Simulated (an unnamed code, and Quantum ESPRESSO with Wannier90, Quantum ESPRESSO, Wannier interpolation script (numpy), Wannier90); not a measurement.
## 1 ML Fe on Ta(001), 1 substrate layers: Hall conductivities by two programs

The same cell of 1 ML Fe on Ta(001), 1 substrate layers goes through two programs. Which numbers are robust?

Program: unnamed code, and Quantum ESPRESSO with Wannier90. Level of theory: PBE, plane waves, spinors with spin–orbit coupling; Wannier interpolation. Results are calculated unless marked as measured.

Most raw output is cut from this account.

## Step 1: The starting structure

The cell holds 2 atoms: 1 Ta and 1 Fe. Cell: a = 3.303 Å, b = 3.303 Å, c = 15.335 Å, α = 90.0°, β = 90.0°, γ = 90.0°. pseudomorphic film on a typed substrate lattice, hard-sphere layer spacings, unrelaxed, 14 A of vacuum. Vacuum lies along c.

 

## Step 2: SCF on spinors, the unnamed code

Anomalous and spin Hall currents need spin–orbit coupling here, so the states are spinors from the start. The run fixes the density and the energy scale for the windows of the Wannier step. With the coupling on, the direction of the moments lowers the symmetry and decides which components may be finite. A path through the zone is solved too, as a test for the model.

Starting order: parallel moments, majority spin along (0.00, 0.00, 1.00).

input.yaml

```yaml
crystal:
  lattice:
    - [3.30256, 0.0, 0.0]
    - [0.0, 3.30256, 0.0]
    - [0.0, 0.0, 15.33526]
  atoms:
    - { symbol: Ta, position: [0.0, 0.0, 0.456464] }
    - { symbol: Fe, position: [0.5, 0.5, 0.543536], spin: 2.8, spin_axis: [0.0, 0.0, 1.0] }
kpoints:
  mp_grid: { grid: [6, 6, 1] }
  band_path:
    path: [[0.0, 0.0, 0.0], [0.0, 0.5, 0.0], [0.5, 0.5, 0.0], [0.0, 0.0, 0.0]]
    npoints: 15
scf:
  occupations: { method: gaussian, width: 0.15 }
  n_extra_bands: 25
  max_iter: 120
hamiltonian:
  xc: pbe
  pseudopotentials: { kind: nc_fr }
magnetization:
  noncollinear: true
  spin_orbit: true
basis:
  ecutwfc: 980.0
  xc_grid: 4
output:
  write_bands: true
  eigenvalues: true
checkpoint:
  write: ck
```

Launch:

```console
$ dft run input.yaml --threads 2 --pin off --max-ram 6144MiB --backend cpu --events-out ev --progress --plain --runs-dir out
```

The job ended after 5.1 min (2 threads of Arm Neoverse V2, shared host; peak memory 2.2 GiB).

Read from the output:

| Quantity | Value |
| --- | --- |
| Fermi energy | 0.05249 eV |
| magnetization | 1.623 μB |

The run ends ferrimagnetic, in the typed pattern.

The cutoff lies under the one recommended for these potentials, to save time; total energies need not be converged at it.

## Step 3: The Wannier set

The dense sums are done on a tight-binding model made from this coarse mesh. The frozen window covers the Fermi energy, where the model has to be best; the outer window reaches high to give the trial orbitals states to project on.

Trial orbitals: Ta 6s, Ta 6p, Ta 5d, Fe 4s, Fe 4p and Fe 3d (36 spinor functions). The windows are counted from the Fermi energy of the run before: outer to 38.0 eV above it, frozen to 3.0 eV.

input.yaml, the sections that differ from step 2:

```yaml
kpoints:
  mp_grid: { grid: [6, 6, 1] }
checkpoint:
  read: ck
  post_process_only: true
output:
  wannier:
    kmesh: [4, 4, 1]
    projections:
      - { species: Ta, l: s, shell: 6 }
      - { species: Ta, l: p, shell: 6 }
      - { species: Ta, l: d, shell: 5 }
      - { species: Fe, l: s, shell: 4 }
      - { species: Fe, l: p, shell: 4 }
      - { species: Fe, l: d, shell: 3 }
    seedname: w
    disentanglement: { window: [-6.12, 38.05], frozen_window: [-6.12, 3.05] }
# crystal, scf, hamiltonian, magnetization, basis: as in step 2
```

Wall time 9 min (2 threads); peak memory 3.6 GiB.

The run warns that some states missed the solver's threshold; the test on the path below shows whether that reached the model.

The run wrote the overlaps, projections and energies for the next step.

## Step 4: Interpolation on dense meshes

Now the model is summed over the zone. Several meshes show the convergence; the finer ones use the symmetry of the state to skip equivalent points.

A script picks the subspace from the projections, lowers the spread by a short descent, and takes spin and orbital operators from the orthonormalised projections. Pairs of states closer than 0.02 eV are damped in the spin and orbital sums (the key broadening serves the optics alone). Meshes are rounded to multiples of the Wannier mesh, and the results are averaged over the point group, which imposes its zeros and equalities. The tops of the windows are set anew from the energies on the Wannier mesh. The cell holds 15.3 Å along the normal, vacuum included. Logs give S/cm of that cell; tables and results give the sheet's conductance, and components with a current or field along the normal have no meaning. The axis is that of the majority spin, which the programs print as a positive magnetization.

berry.in

```
seed = w
model = projections
fermi_energy = 0.05249
temperature = 300
threads = 2
electrons = 13
moments = -0.000 -0.000 -0.587  0.000 0.000 2.466
meshes = 48 48 1  104 104 1  160 160 1
reduce_mesh = true
outer_window = -6.12 38.04
frozen_window = -6.12 3.05
subspace_iterations = 15
spread_steps = 150
start = atomic
broadening = 0.1
plane = -0.5 -0.5 -0.0  1 0 0  0 1 0
plane_points = 61
node_window = 0.2
node_mesh = 14
tight_binding_limit = true
bands_file = bands.tsv
path = 0 0 0  0 0.5 0  0.5 0.5 0  0 0 0
check_window = 1.5
```

Launch:

```console
$ python berry.py berry.in
```

Wall time 21 s (2 threads); peak memory 0.41 GiB; 32 s of CPU time.

The model follows the run's bands within 1.5 eV of the Fermi energy to 23 meV r.m.s. and 108 meV at worst, inside the 50 and 400 meV that were set as limits.

On the meshes from coarse to fine the Hall conductance at 300 K reads -0.129, -0.143 and -0.149 e²/h. The last step changes it by about 4 %.

On the meshes from coarse to fine the spin Hall component z:xy at 300 K reads -0.244, -0.245 and -0.245 (hbar/e) e²/h. The last step changes it by under 1 %, so at the Fermi energy the sum has settled for this model.

T = 300 K, mesh [160, 160, 1]. Anomalous Hall conductivity, xy against shift of the Fermi energy, zero at the neutral filling:

shift of the Fermi energy (eV), anomalous Hall conductivity, xy (e²/h) and a bar from the least value:
```
    -1.50       0.45 #########
    -1.35      -0.14 ######
    -1.20      -1.47 
    -1.05      -0.36 #####
    -0.95       0.35 #########
    -0.80       0.05 #######
    -0.65       0.71 ##########
    -0.50      -0.73 ###
    -0.35      -0.56 ####
    -0.20      -0.53 ####
    -0.05      -1.08 ##
     0.00      -0.15 ######
     0.05       0.36 #########
     0.20      -0.27 ######
     0.35       1.21 #############
     0.50       4.88 ##############################
     0.65       1.03 ############
     0.80       0.30 ########
     0.95       1.92 ################
     1.05       2.23 #################
     1.20       3.13 ######################
     1.35       1.27 #############
     1.50      -0.87 ###
```

T = 300 K, mesh [160, 160, 1]. Table of spin Hall conductivity, z:xy by shift of the Fermi energy, zero at the neutral filling:

```tsv
shift of the Fermi energy (eV)	spin Hall conductivity, z:xy ((hbar/e) e²/h)
-1.50	0.234
-1.35	0.37
-1.20	0.716
-1.05	0.064
-0.95	0.348
-0.80	0.362
-0.65	0.191
-0.50	-0.516
-0.35	-0.278
-0.20	-0.593
-0.05	-0.11
0.00	-0.245
0.05	-0.391
0.20	-1.27
0.35	-1.78
0.50	-1.24
0.65	-0.04
0.80	0.217
0.95	-0.279
1.05	-0.398
1.20	-0.458
1.35	0.127
1.50	0.43
```

## Step 5: SCF on spinors, Quantum ESPRESSO

The second program starts from the same cell and the same pattern of moments (typed as fractions of the valence charge, somewhat larger).

Starting order: parallel moments, majority spin along (0.00, 0.00, 1.00).

scf.in

```
&control
  calculation = 'scf', prefix = 'w', outdir = './tmp', pseudo_dir = './pseudo'
/
&system
  ibrav = 0, nat = 2, ntyp = 2
  ecutwfc = 92
  occupations = 'smearing', smearing = 'fd', degauss = 0.003675
  nbnd = 55
  noncolin = .true., lspinorb = .true.
  starting_magnetization(2) = 0.262, angle1(2) = 0.0000, angle2(2) = 0.0000
/
&electrons
  conv_thr = 1e-09, mixing_beta = 0.7, mixing_mode = 'plain', electron_maxstep = 100
/
CELL_PARAMETERS angstrom
 3.30256000 0.00000000 0.00000000
 0.00000000 3.30256000 0.00000000
 0.00000000 0.00000000 15.33526000
ATOMIC_SPECIES
 Ta 1.0 Ta.upf
 Fe 1.0 Fe.upf
ATOMIC_POSITIONS crystal
 Ta 0.00000000 0.00000000 0.45646400
 Fe 0.50000000 0.50000000 0.54353600
K_POINTS automatic
 6 6 1 0 0 0
```

Launch:

```console
$ OMP_NUM_THREADS=1 mpirun -n 2 pw.x -nk 2 -in scf.in > scf.out
```

This step gave:

| Property | Result |
| --- | --- |
| Fermi energy | 0.0557 eV |
| magnetization | 0, 0, 1.62 μB |
| absolute magnetization | 4.01 μB |

The run ends ferrimagnetic, in the typed pattern.

## Step 6: States on the Wannier mesh

This interface needs every point of a uniform mesh, without symmetry, and many empty states for the outer window.

nscf.in

```
&control
  calculation = 'nscf', prefix = 'w', outdir = './tmp', pseudo_dir = './pseudo', verbosity = 'low'
/
&system
  ibrav = 0, nat = 2, ntyp = 2
  ecutwfc = 92
  occupations = 'smearing', smearing = 'fd', degauss = 0.003675
  nbnd = 176
  noncolin = .true., lspinorb = .true.
  starting_magnetization(2) = 0.262, angle1(2) = 0.0000, angle2(2) = 0.0000
  nosym = .true., noinv = .true.
/
&electrons
  conv_thr = 1e-09, mixing_beta = 0.7, mixing_mode = 'plain', electron_maxstep = 100, diago_full_acc = .true.
/
CELL_PARAMETERS angstrom
 3.30256000 0.00000000 0.00000000
 0.00000000 3.30256000 0.00000000
 0.00000000 0.00000000 15.33526000
ATOMIC_SPECIES
 Ta 1.0 Ta.upf
 Fe 1.0 Fe.upf
ATOMIC_POSITIONS crystal
 Ta 0.00000000 0.00000000 0.45646400
 Fe 0.50000000 0.50000000 0.54353600
K_POINTS crystal
16
 0.0000000000 0.0000000000 0.0000000000 0.06250000
 0.0000000000 0.2500000000 0.0000000000 0.06250000
 0.0000000000 0.5000000000 0.0000000000 0.06250000
 ... (the rest of the uniform mesh)
```

Launch:

```console
$ OMP_NUM_THREADS=1 mpirun -n 2 pw.x -nk 2 -in nscf.in > nscf.out
```

## Step 7: Overlaps, projections and spin matrices

Overlaps between neighbouring points give spreads and the position operator; the spin matrices serve the spin current.

pw2wan.in

```
&inputpp
  outdir = './tmp', prefix = 'w', seedname = 'w'
  write_mmn = .true., write_amn = .true., write_spn = .true., spn_formatted = .true.
/
```

Launch:

```console
$ OMP_NUM_THREADS=1 mpirun -n 2 pw2wannier90.x -in pw2wan.in > pw2wannier90.out
```

## Step 8: Wannier90

The subspace is chosen for smoothness across the zone with the frozen states kept; with no localisation steps the functions are the projections of the trial orbitals on that subspace.

w.win

```
num_wann = 36
num_bands = 160
exclude_bands = 1-16
dis_win_max = 31.53
dis_froz_max = 3.06
dis_num_iter = 100
dis_conv_tol = 1e-7
dis_mix_ratio = 0.8
num_iter = 0
conv_tol = 1e-6
conv_window = 4
num_print_cycles = 50
guiding_centres = true
spinors = true
spn_formatted = true
write_u_matrices = true
begin projections
f=0.000000,0.000000,0.456464:s;p;d
f=0.500000,0.500000,0.543536:s;p;d
end projections
begin unit_cell_cart
ang
 3.30256000 0.00000000 0.00000000
 0.00000000 3.30256000 0.00000000
 0.00000000 0.00000000 15.33526000
end unit_cell_cart
begin atoms_frac
Ta 0.00000000 0.00000000 0.45646400
Fe 0.50000000 0.50000000 0.54353600
end atoms_frac
mp_grid = 4 4 1
begin kpoints
 0.0000000000 0.0000000000 0.0000000000
 0.0000000000 0.2500000000 0.0000000000
 0.0000000000 0.5000000000 0.0000000000
 ... (the rest of the uniform mesh)
end kpoints
```

Launch:

```console
$ OMP_NUM_THREADS=1 mpirun -n 2 wannier90.x w > wannier90.out
```

Wannier90's subspace iteration was stopped at its cap, which is common practice; the check of the interpolation is the first test of the model.

This step gave:

| Quantity | Value |
| --- | --- |
| gauge-invariant spread | 34.02 Å² |
| diagonal spread | 0.06596 Å² |
| off-diagonal spread | 27.12 Å² |
| total spread | 61.20 Å² |

Interpolated by postw90 (geninterp) along a path through the zone, the model misses the run's bands near the Fermi energy by 22 meV r.m.s. (116 meV at most).

## Step 9: Interpolation on dense meshes

The same sums are made on Wannier90's model.

A script takes Wannier90's subspace and gauge as they are, with no iterations of its own, and reads the exact spin matrices. Pairs of states closer than 0.02 eV are damped in the spin and orbital sums (the key broadening serves the optics alone). Meshes are rounded to multiples of the Wannier mesh, and the results are averaged over the point group, which imposes its zeros and equalities. The cell holds 15.3 Å along the normal, vacuum included. Logs give S/cm of that cell; tables and results give the sheet's conductance, and components with a current or field along the normal have no meaning. The axis is that of the majority spin, which the programs print as a positive magnetization.

berry.in

```
seed = w
model = wannier90
reduce_mesh = true
fermi_energy = 0.05575
temperature = 300
threads = 2
electrons = 13
moments = -0.000 -0.000 -0.653  0.000 -0.000 2.647
meshes = 48 48 1  104 104 1  160 160 1
outer_window = -6.17 31.53
frozen_window = -6.17 3.06
broadening = 0.2
plane = -0.5 -0.5 -0.0  1 0 0  0 1 0
plane_points = 61
node_window = 0.2
node_mesh = 14
```

Launch:

```console
$ python berry.py berry.in
```

It took 15 s on 2 threads; peak memory 0.24 GiB; 25 s of CPU time.

The model follows the run's bands within 1.5 eV of the Fermi energy to 22 meV r.m.s. and 116 meV at worst, inside the 50 and 400 meV that were set as limits.

On the meshes from coarse to fine the Hall conductance at 300 K reads -0.139, -0.180 and -0.176 e²/h. The last step changes it by about 2 %.

On the meshes from coarse to fine the spin Hall component z:xy at 300 K reads -0.290, -0.276 and -0.276 (hbar/e) e²/h. The last step changes it by under 1 %, so at the Fermi energy the sum has settled for this model.

## Step 10: The two chains compared

Potentials: norm-conserving in the unnamed code, norm-conserving in Quantum ESPRESSO (the same PseudoDojo files). Cutoffs 980 and 1251.7 eV, self-consistent meshes 6×6×1 and 6×6×1, smearing 0.15 and 0.05 eV.

```tsv
quantity	unnamed code	Quantum ESPRESSO
Hall conductivity, xy (e²/h)	-0.149	-0.176
spin Hall conductivity ((hbar/e) e²/h)	-0.245	-0.276
miss along the path near the Fermi energy, r.m.s. (eV)	0.02272	0.0218
```

The runs together. Table of anomalous Hall conductivity by shift of the Fermi energy, zero at the neutral filling:

```tsv
shift of the Fermi energy (eV)	unnamed code (e²/h)	Quantum ESPRESSO (e²/h)
-1.50	0.454	-0.237
-1.40	0.172	-0.486
-1.30	-0.561	-0.8
-1.20	-1.47	-1.47
-1.10	-0.67	-1.60
-1.00	-0.188	-1.81
-0.90	1.10	0.517
-0.80	0.05	0.751
-0.65	0.714	0.581
-0.55	-0.257	-0.503
-0.45	-0.35	-0.927
-0.35	-0.564	-0.18
-0.25	-1.13	-0.928
-0.15	-1.52	-0.834
-0.05	-1.08	-1.20
0.00	-0.149	-0.177
0.05	0.356	0.514
0.15	0.161	0.334
0.25	-0.167	-0.111
0.35	1.21	1.39
0.45	3.71	3.95
0.55	4.39	3.91
0.65	1.03	0.053
0.80	0.299	0.35
0.90	0.975	0.885
1.00	2.36	2.65
1.10	2.41	2.57
1.20	3.13	3.13
1.30	2.29	2.28
1.40	0.509	0.338
1.50	-0.867	-1.17
```

## Step 11: By hand

The log gives -44.6 S/cm for a cell 15.34 Å high. A sheet's conductance is that value times the height: -44.6 S/cm × 15.34×10⁻⁸ cm = -0.683×10⁻⁵ S. One quantum is e²/h = 3.874×10⁻⁵ S, so the sheet carries -0.176 e²/h, whatever the vacuum.

## Step 12: What came out

| Item | Value |
| --- | --- |
| Hall conductivity, xy, the unnamed code | -0.149 e²/h |
| Hall conductivity, xy, Quantum ESPRESSO | -0.176 e²/h |
| spin Hall conductivity, the unnamed code | -0.245 (hbar/e) e²/h |
| spin Hall conductivity, Quantum ESPRESSO | -0.276 (hbar/e) e²/h |

**Reading.** The Hall conductivities, -0.149 and -0.176, differ by 15 % of the larger, more than the last mesh step of either sum. The cause can lie in the models or in the self-consistent states themselves; these runs don't tell which. The spin Hall conductivities, -0.245 and -0.276, differ by 11 % of the larger. In doubt for the unnamed code: the Hall value (on a common mesh another Wannier model of this state gives 0.389 against -0.143 for one component) and the spin Hall value (on a common mesh another Wannier model of this state gives -1.24 against -0.245 for one component). A shift of the Fermi energy by ±0.1 eV moves the largest component of the unnamed-code model between -2.30 and 0.546 e²/h, so doping, disorder or another functional can change it much. The curve is so steep there that the model's miss of 23 meV alone stands for about 0.33 e²/h. Over the scan the two curves (xy) lie furthest apart at a shift of -1.05 eV (-0.358 against -2.00), which is 33 % of the larger curve's peak. Both models are summed by one script on like meshes, so this tests the states and the Wannier functions, not the sum. The spin operators differ too: projected for the unnamed code, exact for Quantum ESPRESSO. The self-consistent runs give net moments of 1.62 and 1.62 μB a cell. In the results only the spin Hall component with the spin along the moments is given; where spin–orbit splittings are small, it also hangs on the damping of close pairs (0.02 eV here). Only the intrinsic part is computed; wherever there are carriers, scattering adds side-jump and skew parts of either sign. The typed magnetic state was kept; it was not shown to be the lowest, and a real sample may order otherwise. The atoms were not relaxed.

[Logs and program files are shortened in this print: banners, set-up blocks, solver, clock and traceback lines can be left out without a mark of their own.]

[Logs are printed without paths, hosts, clocks, repeated set-up lines and the standing remarks that a program may print on its own settings, such as how far it seeks lower states.]

[Hosts, paths, dates, database ids (printed as entryN), source tags and the programs' standing remarks are cut or masked in the printed files.]

[Where a cell is said to come from a database of computed structures, the database is the Materials Project.]

[Lattice constants of own cells that a recipe calls measured were typed without a cited source.]

[This study's Quantum ESPRESSO runs used version 7.5.]
